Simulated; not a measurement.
Computed results, one entry a study.

Simulated STM of Pt(100)-(3x1) missing row. The cell holds 11 atoms: 11 Pt. Cell: a = 8.316 Å, b = 2.772 Å, c = 22.880 Å, α = 90.0°, β = 90.0°, γ = 90.0°. Vacuum lies along c. The calculation used plane-wave DFT, PBE-D3(BJ), built-in PAW; Tersoff-Hamann images (and 1 further level or step), with cutoff 420 eV, 8×22×1 k-mesh, Fermi-Dirac occupations, smearing width 0.05 eV, surface Pt(100)-(3x1) missing row, biases (-0.2, -0.7, -1.5, 0.2, 0.7, 1.5) V, heights (3.5) Å in one of its runs. The work function is 5.44 eV, the filled states, sample bias -0.2 V, setpoint the mean density at 3.5 Å are corrugation 1.1 Å, highest over Pt and the filled states, sample bias -0.7 V, setpoint the mean density at 3.5 Å are corrugation 0.99 Å, highest over Pt. The filled states, sample bias -1.5 V, setpoint the mean density at 3.5 Å are corrugation 1.1 Å, highest over Pt, the empty states, sample bias +0.2 V, setpoint the mean density at 3.5 Å are corrugation 0.82 Å, highest over Pt and the empty states, sample bias +0.7 V, setpoint the mean density at 3.5 Å are corrugation 0.93 Å, highest over Pt. The empty states, sample bias +1.5 V, setpoint the mean density at 3.5 Å are corrugation 0.93 Å, highest over Pt. It took 4 runs, 4.1 min in all on 4 threads of AMD EPYC 9R14 (Zen 4), shared host (the runs of this entry). The bright spots lie over Pt in the filled states and over Pt in the empty states, with corrugations from 0.82 to 1.1 Å. Between 3 and 5 Å the density falls as exp(−2κz) with κ from 1.15 to 1.35 Å⁻¹, so the current drops by a factor of 10.0 to 15 per ångström. The program's warnings: xc potential rough in thin density. The in-plane cell was held at the value typed in, not relaxed. Spin-orbit coupling is left out, which matters for the bands of elements this heavy.

```xyz
11
Lattice="8.3156 0.0000 0.0000 0.0000 2.7719 0.0000 0.0000 0.0000 22.8800" Properties=species:S:1:pos:R:3
Pt    1.3859    1.3859    8.5000
Pt    4.1578    1.3859    8.5000
Pt    6.9296    1.3859    8.5000
Pt    0.0000    0.0000   10.4600
Pt    2.7719    0.0000   10.4600
Pt    5.5437    0.0000   10.4600
Pt    1.3859    1.3859   12.3291
Pt    4.2440    1.3859   12.5110
Pt    6.8434    1.3859   12.5110
Pt    0.0375    0.0000   14.2468
Pt    2.7344    0.0000   14.2468
```

[Logs are printed without paths, hosts, clocks, repeated set-up lines and the standing remarks that a program may print on its own settings, such as how far it seeks lower states.]

[Hosts, paths, dates, database ids (printed as entryN), source tags and the programs' standing remarks are cut or masked in the printed files.]
